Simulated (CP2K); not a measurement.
Consider 2-methylimidazole at its PBE geometry (Å).

```xyz
12

C     1.8688    0.0178    0.3657
C     0.3911    0.1252    0.1933
N    -0.4129    0.9598    0.8403
C    -1.6857    0.7080    0.3638
C    -1.6615   -0.2880   -0.5855
N    -0.3294   -0.6517   -0.6840
H     2.1826    0.7499    1.1169
H     2.4082    0.2292   -0.5700
H     2.1735   -0.9826    0.7082
H    -2.5443    1.2606    0.7307
H    -2.4332   -0.7597   -1.1818
H     0.0430   -1.3686   -1.2977
```

Method: CP2K XAS_TDP, all-electron GAPW, PBEh(45%), aug-cc-pVDZ, TDA, GW2X-corrected core level, no relativity.

**Question.** Where do the N K-edge lines lie, and how strong are they?

Leading lines: N3 400.70 eV and N6 403.21 eV. The leading line of an atom is its first one with 35 % of the strongest within 2.5 eV of its lowest line over the strength cut. Core ionisation energies at this level: N3 404.68 and N6 406.81 eV.

The first six lines of each atom with a strength over 0.0015:

| atom | energy (eV) | states | strength, one atom | above the computed threshold |
| --- | --- | --- | --- | --- |
| N3 (bonded to 2 C) | 400.70 | 1 | 0.0497 |  |
|  | 403.18 | 2 | 0.0027 |  |
|  | 403.81 | 1 | 0.0023 |  |
|  | 405.51 | 1 | 0.0020 | yes |
|  | 405.70 | 1 | 0.0023 | yes |
|  | 406.04 | 1 | 0.0036 | yes |
| N6 (bonded to 2 C and H) | 403.21 | 1 | 0.0328 |  |
|  | 403.91 | 1 | 0.0152 |  |
|  | 405.88 | 1 | 0.0029 |  |
|  | 406.72 | 1 | 0.0017 |  |
|  | 407.34 | 1 | 0.0064 | yes |
|  | 407.69 | 1 | 0.0173 | yes |

Lines are vertical, at one geometry, with no vibrational structure. GW2X ionisation energies and lines can be off by 1 to 2 eV either way, and a good line position may hide errors that cancel. These values hold no scalar relativity, about 0.2 eV for N 1s. Rydberg lines, and the discretised continuum above threshold, depend on the basis and the box.

The run (CP2K, core-level spectrum, PBEh(45%), all-electron, C4H6N2, 12 atoms, basis aug-cc-pVDZ) took 25 s on 2 threads of Arm Neoverse V2, shared host.

[Banner, clock and machine lines of the logs are left out without a mark of their own.]

[Logs are printed without paths, hosts, clocks, repeated set-up lines and the standing remarks that a program may print on its own settings, such as how far it seeks lower states.]

[Hosts, paths, dates, database ids (printed as entryN), source tags and the programs' standing remarks are cut or masked in the printed files.]
